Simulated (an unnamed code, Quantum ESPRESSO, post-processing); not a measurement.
# Thickness dependence of honeycomb BP, part 5 of 7

What does each added layer of honeycomb BP bring in screening, and what does it do to the gap?

Quantum ESPRESSO 7.5; plane-wave DFT, PBE, GBRV ultrasoft pseudopotentials; geometry by the unnamed code with PAW datasets.

So far. Step 7 (Bands along a path, 1 layer: no field): Along this path the valence top lies at K and the conduction bottom at K. Step 13 (Electrostatic potential, 2 layers): The slope in the vacuum is 0.100 eV/Å for an applied 0.10 V/Å, as it should be.

## 14. Band structure, 2 layers: no field

File n2.f0.bands.in:

```
&control
  prefix = 'n2.f0.bands'
  outdir = './out'
  pseudo_dir = './pseudo'
  calculation = 'bands'
  tefield = .true.
  dipfield = .true.
/
&system
  ibrav = 0
  nat = 4
  ntyp = 2
  ecutwfc = 40
  ecutrho = 200
  occupations = 'smearing'
  smearing = 'fd'
  degauss = 0.004
  edir = 3
  emaxpos = 0.97
  eopreg = 0.04
  eamp = 0.0
  nbnd = 12
/
&electrons
  conv_thr = 1e-07
  mixing_beta = 0.4
  electron_maxstep = 120
  mixing_mode = 'local-TF'
/
ATOMIC_SPECIES
  P   30.9738  p_pbe_v1.5.uspp.F.UPF
  B   10.8100  b_pbe_v1.4.uspp.F.UPF
CELL_PARAMETERS angstrom
  3.20320979073282 0.00000000000000 -0.00000000000000
  -1.60160489536641 2.77406105242566 0.00000000000000
  -0.00000000000000 0.00000000000000 20.30000000000000
ATOMIC_POSITIONS crystal
  P   0.666666666667 0.333333333333 0.403776331417
  B   0.333333333333 0.666666666667 0.403725481218
  P   0.333333333333 0.666666666667 0.596223575645
  B   0.666666666667 0.333333333333 0.596274611721
K_POINTS crystal_b
4
  0.0000000000 0.0000000000 0.0000000000 12
  0.5000000000 0.0000000000 0.0000000000 12
  0.3333333333 0.3333333333 0.0000000000 12
  0.0000000000 0.0000000000 0.0000000000 1
```

Launch:

```
> cp -r out/n2.f0.save out/n2.f0.bands.save
> cp out/n2.f0.xml out/n2.f0.bands.xml
> OMP_NUM_THREADS=1 mpirun -n 2 pw.x -nk 2 -in n2.f0.bands.in > n2.f0.bands.out
```

The program printed:

```text
[banner, memory and clock lines left out]
Program PWSCF v.7.5 starts

          URL

     Presently no symmetry can be used with electric field

     Atomic positions and unit cell read from directory:
     ./out/n2.f0.bands.save/

     G-vector sticks info

     bravais-lattice index     =            0
     lattice parameter (alat)  =       6.0532  a.u.
     unit-cell volume          =    1217.2900 (a.u.)^3
     number of atoms/cell      =            4
     number of atomic types    =            2
     number of electrons       =        16.00
     number of Kohn-Sham states=           12
     kinetic-energy cutoff     =      40.0000  Ry
     charge density cutoff     =     200.0000  Ry
     Exchange-correlation=  SLA  PW   PBX  PBC
                           (   1   4   3   4   0   0   0)

     celldm(1)=   6.053189  celldm(2)=   0.000000  celldm(3)=   0.000000
     celldm(4)=   0.000000  celldm(5)=   0.000000  celldm(6)=   0.000000

     crystal axes: (cart. coord. in units of alat)
               a(1) = (   1.000000   0.000000  -0.000000 )
               a(2) = (  -0.500000   0.866025   0.000000 )
               a(3) = (  -0.000000   0.000000   6.337393 )

     reciprocal axes: (cart. coord. in units 2 pi/alat)
               b(1) = (  1.000000  0.577350  0.000000 )
               b(2) = ( -0.000000  1.154701 -0.000000 )
               b(3) = (  0.000000  0.000000  0.157794 )

     PseudoPot. # 1 for P  read from file:
     ./pseudo/p_pbe_v1.5.uspp.F.UPF
     Pseudo is Ultrasoft + core correction, Zval =  5.0
     Generated by new atomic code, or converted to UPF format
     Using radial grid of  903 points,  6 beta functions with:
                l(1) =   0
                l(2) =   0
                l(3) =   1
                l(4) =   1
                l(5) =   2
                l(6) =   2
     Q(r) pseudized with  8 coefficients,  rinner =    1.300   1.300   1.300
                                                       1.300   1.300

     PseudoPot. # 2 for B  read from file:
     ./pseudo/b_pbe_v1.4.uspp.F.UPF
     Pseudo is Ultrasoft + core correction, Zval =  3.0
     Generated by new atomic code, or converted to UPF format
     Using radial grid of  781 points,  4 beta functions with:
                l(1) =   0
                l(2) =   0
                l(3) =   1
                l(4) =   1
     Q(r) pseudized with  8 coefficients,  rinner =    1.100   1.100   1.100

     atomic species   valence    mass     pseudopotential
     P                 5.00    30.97380     P ( 1.00)
     B                 3.00    10.81000     B ( 1.00)

     No symmetry found

   Cartesian axes

     site n.     atom                  positions (alat units)
         1        P      tau(   1) = (   0.5000000   0.2886751   2.5588894  )
         2        B      tau(   2) = (  -0.0000000   0.5773503   2.5585671  )
         3        P      tau(   3) = (  -0.0000000   0.5773503   3.7785032  )
         4        B      tau(   4) = (   0.5000000   0.2886751   3.7788267  )

     number of k points=    37  Fermi-Dirac smearing, width (Ry)=  0.0040
                       cart. coord. in units 2pi/alat
        k(    1) = (   0.0000000   0.0000000   0.0000000), wk =   0.0540541
        k(    2) = (   0.0416667   0.0240563   0.0000000), wk =   0.0540541
        k(    3) = (   0.0833333   0.0481125   0.0000000), wk =   0.0540541
        k(    4) = (   0.1250000   0.0721688   0.0000000), wk =   0.0540541
        k(    5) = (   0.1666667   0.0962250   0.0000000), wk =   0.0540541
        k(    6) = (   0.2083333   0.1202813   0.0000000), wk =   0.0540541
        k(    7) = (   0.2500000   0.1443376   0.0000000), wk =   0.0540541
        k(    8) = (   0.2916667   0.1683938   0.0000000), wk =   0.0540541
        k(    9) = (   0.3333333   0.1924501   0.0000000), wk =   0.0540541
        k(   10) = (   0.3750000   0.2165064   0.0000000), wk =   0.0540541
        k(   11) = (   0.4166667   0.2405626   0.0000000), wk =   0.0540541
        k(   12) = (   0.4583333   0.2646189   0.0000000), wk =   0.0540541
        k(   13) = (   0.5000000   0.2886751   0.0000000), wk =   0.0540541
        k(   14) = (   0.4861111   0.3127314   0.0000000), wk =   0.0540541
        k(   15) = (   0.4722222   0.3367877   0.0000000), wk =   0.0540541
        k(   16) = (   0.4583333   0.3608439   0.0000000), wk =   0.0540541
        k(   17) = (   0.4444444   0.3849002   0.0000000), wk =   0.0540541
        k(   18) = (   0.4305556   0.4089564   0.0000000), wk =   0.0540541
        k(   19) = (   0.4166667   0.4330127   0.0000000), wk =   0.0540541
        k(   20) = (   0.4027778   0.4570690   0.0000000), wk =   0.0540541
        k(   21) = (   0.3888889   0.4811252   0.0000000), wk =   0.0540541
        k(   22) = (   0.3750000   0.5051815   0.0000000), wk =   0.0540541
        k(   23) = (   0.3611111   0.5292377   0.0000000), wk =   0.0540541
        k(   24) = (   0.3472222   0.5532940   0.0000000), wk =   0.0540541
        k(   25) = (   0.3333333   0.5773503   0.0000000), wk =   0.0540541
        k(   26) = (   0.3055556   0.5292377   0.0000000), wk =   0.0540541
        k(   27) = (   0.2777778   0.4811252   0.0000000), wk =   0.0540541
        k(   28) = (   0.2500000   0.4330127   0.0000000), wk =   0.0540541
        k(   29) = (   0.2222222   0.3849002   0.0000000), wk =   0.0540541
        k(   30) = (   0.1944444   0.3367877   0.0000000), wk =   0.0540541
        k(   31) = (   0.1666667   0.2886751   0.0000000), wk =   0.0540541
        k(   32) = (   0.1388889   0.2405626   0.0000000), wk =   0.0540541
        k(   33) = (   0.1111111   0.1924501   0.0000000), wk =   0.0540541
        k(   34) = (   0.0833333   0.1443376   0.0000000), wk =   0.0540541
        k(   35) = (   0.0555556   0.0962250   0.0000000), wk =   0.0540541
        k(   36) = (   0.0277778   0.0481125   0.0000000), wk =   0.0540541
        k(   37) = (   0.0000000   0.0000000   0.0000000), wk =   0.0540541

     Dense  grid:    58271 G-vectors     FFT dimensions: (  27,  27, 180)

     Smooth grid:    41531 G-vectors     FFT dimensions: (  25,  25, 160)

     The potential is recalculated from file :
     ./out/n2.f0.bands.save/charge-density

     negative rho (up, down):  1.510E-04 0.000E+00

     Adding external electric field

     Computed dipole along edir(3) :
        Dipole               -0.0000 Ry au,         -0.0000 Debye
        Dipole field         -0.0000 Ry au,

        Potential amp.        0.0000 Ry
        Total length         36.8270 bohr

     Starting wfcs are   16 randomized atomic wfcs

     Band Structure Calculation
     Davidson diagonalization with overlap
     c_bands:  2 eigenvalues not converged
     c_bands:  1 eigenvalues not converged

     ethr =  6.25E-10,  avg # of iterations = 69.9

     End of band structure calculation

          k = 0.0000 0.0000 0.0000 (  5129 PWs)   bands (ev):

   -15.2825 -15.1595  -6.1172  -5.2051  -3.1719  -3.1719  -3.1392  -3.1392
     2.2219   2.9929   3.1520   3.1520

          k = 0.0417 0.0241 0.0000 (  5139 PWs)   bands (ev):

   -15.2559 -15.1330  -6.0880  -5.1767  -3.3149  -3.2795  -3.2265  -3.1933
     2.2508   3.0097   3.1040   3.1746

          k = 0.0833 0.0481 0.0000 (  5153 PWs)   bands (ev):

   -15.1760 -15.0537  -6.0004  -5.0917  -3.7116  -3.6697  -3.3783  -3.3436
     2.3338   2.9372   3.0063   3.1733

          k = 0.1250 0.0722 0.0000 (  5153 PWs)   bands (ev):

   -15.0435 -14.9221  -5.8550  -4.9509  -4.2908  -4.2412  -3.5984  -3.5618
     2.4449   2.7505   2.8698   3.3201

          k = 0.1667 0.0962 0.0000 (  5179 PWs)   bands (ev):

   -14.8593 -14.7392  -5.6528  -4.9842  -4.9245  -4.7528  -3.8548  -3.8163
     2.4290   2.5537   2.8632   3.5430

          k = 0.2083 0.1203 0.0000 (  5191 PWs)   bands (ev):

   -14.6249 -14.5066  -5.7329  -5.6703  -5.3918  -4.5043  -4.1205  -4.0803
     2.2311   2.3488   3.0892   3.8282

          k = 0.2500 0.1443 0.0000 (  5191 PWs)   bands (ev):

   -14.3429 -14.2269  -6.5035  -6.4335  -5.0819  -4.3758  -4.3342  -4.2039
     2.0107   2.1393   3.3412   3.4169

          k = 0.2917 0.1684 0.0000 (  5196 PWs)   bands (ev):

   -14.0172 -13.9044  -7.2678  -7.1928  -4.7209  -4.6073  -4.5645  -3.8570
     1.8053   1.9440   2.5060   3.1774

          k = 0.3333 0.1925 0.0000 (  5214 PWs)   bands (ev):

   -13.6552 -13.5465  -8.0028  -7.9244  -4.8058  -4.7620  -4.3170  -3.4711
     1.6125   1.7073   1.7797   2.4138

          k = 0.3750 0.2165 0.0000 (  5218 PWs)   bands (ev):

   -13.2702 -13.1676  -8.6843  -8.6047  -4.9651  -4.9206  -3.8830  -3.0609
     0.9344   1.4904   1.6243   1.7102

          k = 0.4167 0.2406 0.0000 (  5208 PWs)   bands (ev):

   -12.8903 -12.7974  -9.2757  -9.1987  -5.0813  -5.0364  -3.4474  -2.6575
     0.2695   1.0579   1.3859   1.5423

          k = 0.4583 0.2646 0.0000 (  5214 PWs)   bands (ev):

   -12.5769 -12.4989  -9.7094  -9.6411  -5.1520  -5.1068  -3.0781  -2.3295
    -0.2312   0.5830   1.3220   1.4802

          k = 0.5000 0.2887 0.0000 (  5208 PWs)   bands (ev):

   -12.4450 -12.3778  -9.8763  -9.8158  -5.1757  -5.1304  -2.9184  -2.1955
    -0.4296   0.3939   1.3007   1.4595

          k = 0.4861 0.3127 0.0000 (  5224 PWs)   bands (ev):

   -12.4376 -12.3706  -9.8700  -9.8096  -5.2283  -5.1818  -2.9085  -2.1864
    -0.4291   0.3920   1.3706   1.5285

          k = 0.4722 0.3368 0.0000 (  5232 PWs)   bands (ev):

   -12.4156 -12.3492  -9.8511  -9.7912  -5.3787  -5.3291  -2.8789  -2.1589
    -0.4282   0.3856   1.5732   1.7286

          k = 0.4583 0.3608 0.0000 (  5220 PWs)   bands (ev):

   -12.3793 -12.3139  -9.8202  -9.7612  -5.6086  -5.5547  -2.8297  -2.1134
    -0.4282   0.3732   1.8899   2.0421

          k = 0.4444 0.3849 0.0000 (  5222 PWs)   bands (ev):

   -12.3295 -12.2655  -9.7781  -9.7203  -5.8951  -5.8363  -2.7610  -2.0505
    -0.4315   0.3525   2.2976   2.4467

          k = 0.4306 0.4090 0.0000 (  5222 PWs)   bands (ev):

   -12.2671 -12.2053  -9.7262  -9.6702  -6.2156  -6.1522  -2.6730  -1.9710
    -0.4411   0.3199   2.7735   2.9202

          k = 0.4167 0.4330 0.0000 (  5218 PWs)   bands (ev):

   -12.1937 -12.1348  -9.6667  -9.6132  -6.5504  -6.4826  -2.5661  -1.8767
    -0.4606   0.2716   3.2966   3.4416

          k = 0.4028 0.4571 0.0000 (  5234 PWs)   bands (ev):

   -12.1118 -12.0569  -9.6030  -9.5530  -6.8814  -6.8097  -2.4408  -1.7708
    -0.4930   0.2031   3.8450   3.9903

          k = 0.3889 0.4811 0.0000 (  5232 PWs)   bands (ev):

   -12.0246 -11.9752  -9.5400  -9.4950  -7.1911  -7.1159  -2.2979  -1.6596
    -0.5384   0.1108   4.3778   4.5409

          k = 0.3750 0.5052 0.0000 (  5254 PWs)   bands (ev):

   -11.9374 -11.8956  -9.4848  -9.4468  -7.4605  -7.3822  -2.1389  -1.5570
    -0.5888  -0.0075   4.5117   5.0028

          k = 0.3611 0.5292 0.0000 (  5250 PWs)   bands (ev):

   -11.8576 -11.8261  -9.4455  -9.4172  -7.6691  -7.5882  -1.9668  -1.4916
    -0.6194  -0.1510   4.3567   5.4473

          k = 0.3472 0.5533 0.0000 (  5240 PWs)   bands (ev):

   -11.7957 -11.7781  -9.4261  -9.4105  -7.7984  -7.7156  -1.7878  -1.5054
    -0.5888  -0.3130   4.2561   5.5786

          k = 0.3333 0.5774 0.0000 (  5220 PWs)   bands (ev):

   -11.7653 -11.7653  -9.4185  -9.4185  -7.8405  -7.7571  -1.6175  -1.6175
    -0.4754  -0.4754   4.2230   5.5616

          k = 0.3056 0.5292 0.0000 (  5250 PWs)   bands (ev):

   -11.8926 -11.8519  -9.3817  -9.3477  -7.7026  -7.6212  -2.0439  -1.5010
    -0.5847  -0.0702   4.3427   5.5904

          k = 0.2778 0.4811 0.0000 (  5248 PWs)   bands (ev):

   -12.2237 -12.1508  -9.1527  -9.0944  -7.3738  -7.2965  -2.5930  -1.8691
    -0.1855   0.4701   4.6524   5.1401

          k = 0.2500 0.4330 0.0000 (  5216 PWs)   bands (ev):

   -12.6713 -12.5798  -8.7334  -8.6640  -6.9379  -6.8650  -3.1740  -2.3894
     0.4274   1.1004   4.5909   4.7549

          k = 0.2222 0.3849 0.0000 (  5202 PWs)   bands (ev):

   -13.1511 -13.0490  -8.1808  -8.1081  -6.4357  -6.3676  -3.7416  -2.9214
     1.1395   1.8043   4.1114   4.2683

          k = 0.1944 0.3368 0.0000 (  5192 PWs)   bands (ev):

   -13.6153 -13.5066  -7.5358  -7.4636  -5.8925  -5.8297  -4.2703  -3.4243
     1.9240   2.5701   3.6722   3.8290

          k = 0.1667 0.2887 0.0000 (  5182 PWs)   bands (ev):

   -14.0393 -13.9261  -6.8244  -6.7550  -5.3309  -5.2738  -4.7447  -3.8791
     2.7632   3.2602   3.4253   3.4667

          k = 0.1389 0.2406 0.0000 (  5188 PWs)   bands (ev):

   -14.4100 -14.2935  -6.0683  -6.0036  -5.1557  -4.7759  -4.7249  -4.2750
     2.9873   3.1742   3.4546   3.6642

          k = 0.1111 0.1925 0.0000 (  5168 PWs)   bands (ev):

   -14.7199 -14.6009  -5.5007  -5.2929  -5.2307  -4.6051  -4.2575  -4.2123
     2.7485   3.0103   3.1542   3.7166

          k = 0.0833 0.1443 0.0000 (  5180 PWs)   bands (ev):

   -14.9644 -14.8435  -5.7680  -4.8671  -4.5335  -4.4819  -3.8090  -3.7691
     2.5423   2.9500   3.0103   3.4217

          k = 0.0556 0.0962 0.0000 (  5166 PWs)   bands (ev):

   -15.1406 -15.0186  -5.9615  -5.0541  -3.8563  -3.8125  -3.4632  -3.4273
     2.3716   2.9833   3.0125   3.2192

          k = 0.0278 0.0481 0.0000 (  5145 PWs)   bands (ev):

   -15.2470 -15.1242  -6.0782  -5.1672  -3.3597  -3.3236  -3.2459  -3.2124
     2.2603   3.0144   3.0958   3.1696

          k = 0.0000 0.0000 0.0000 (  5129 PWs)   bands (ev):

   -15.2825 -15.1595  -6.1172  -5.2051  -3.1719  -3.1719  -3.1392  -3.1392
     2.2219   2.9929   3.1520   3.1520

     XML data file, pseudopotentials, collected wavefunctions

```

This step gave:

* dipole along the normal: 0 e·Å
* valence top, on the run's zero: -1.492 eV
* conduction bottom, on the run's zero: -0.6194 eV
* gap by band count: 0.8722 eV

Band numbers count within the set of bands kept for display. Electronic bands along the path, in eV, zero at the highest filled level of the SCF mesh; v1 is the highest filled band, c1 the lowest empty one:

```csv
point,v4,v3,v2,v1,c1,c2,c3,c4
Γ,-1.55,-1.55,-1.52,-1.52,3.84,4.61,4.77,4.77
halfway,-3.46,-2.76,-2.72,-2.59,3.63,3.76,4.96,5.03
M,-3.56,-3.51,-1.30,-0.58,1.19,2.01,2.92,3.08
halfway,-4.93,-4.87,-0.95,-0.26,1.16,1.89,4.91,5.06
K,-6.22,-6.14,0.00,0.00,1.14,1.14,5.84,7.18
halfway,-3.71,-3.66,-3.13,-2.26,4.38,4.88,5.04,5.08
Γ,-1.55,-1.55,-1.52,-1.52,3.84,4.61,4.77,4.77
```

The electronic bands as a text plot (rows in eV, shown from -7.9 to 3.1 only):

```
    2.8 |                ++++++               ++++
    2.4 |               +  ++
    1.9 |                ++  +++++++++      ++++
    1.5 |                  ++         +++ ++++
    1.0 |                    +++++++++++++++
    0.6 |
    0.1 |                            *******
   -0.3 |                     ******* *** ****
   -0.8 |                  ***     ***      ****
   -1.3 |               ***********             **
   -1.7 |****         ** **                   **  **        *****
   -2.2 |   *****   **  *                       **  **    ****
   -2.6 |    **  ***  **                          **  ****
   -3.1 |      ***  *****                           ********
   -3.5 |******** **    ********                    ******  *****
   -4.0 |      ***              **                **    ****
   -4.5 |******                  **               **  **    *****
   -4.9 |         **               *            **
   -5.4 |           **              **        **    **
   -5.8 |           **                **  ****    **
   -6.3 |             **               *****    **
   -6.7 |                                       **
   -7.2 |               *                     **
   -7.6 |                **           ********
         Γ                   M           K                      Γ
```

Along this path the valence top lies near K and the conduction bottom near K.

## 15. Polarisability from the dipole between 0 and 0.1 V/A, 2 layers

This step gave:

* polarisability a cell: 4.014 Å³
* sheet polarisability 4πα/A: 5.677 Å

The change of the potential energy, second field less first by z:

z (Å), change of the potential energy, second field less first (eV) and a bar from the least value:
```
        0     -0.365 ######
        1     -0.631 
        2     -0.531 ##
        3     -0.431 #####
        4     -0.331 #######
        5     -0.231 ##########
        6     -0.135 ############
        7     -0.063 ##############
        8     -0.047 ##############
        9     -0.041 ##############
       10     -0.007 ###############
       11      0.035 ################
       12      0.045 ################
       13      0.053 #################
       14      0.110 ##################
       15      0.202 ####################
       16      0.302 #######################
       17      0.402 #########################
       18      0.502 ############################
       19      0.602 ##############################
       20      0.145 ###################
```

(Part 5 of 7 ends here.)

[Logs are printed without paths, hosts, clocks, repeated set-up lines and the standing remarks that a program may print on its own settings, such as how far it seeks lower states.]

[Hosts, paths, dates, database ids (printed as entryN), source tags and the programs' standing remarks are cut or masked in the printed files.]

[Maps of the electrostatic potential energy from the unnamed code leave out the sawtooth potential of an applied field or a dipole correction, so their vacuum need not be flat; planar profiles and work functions include it.]
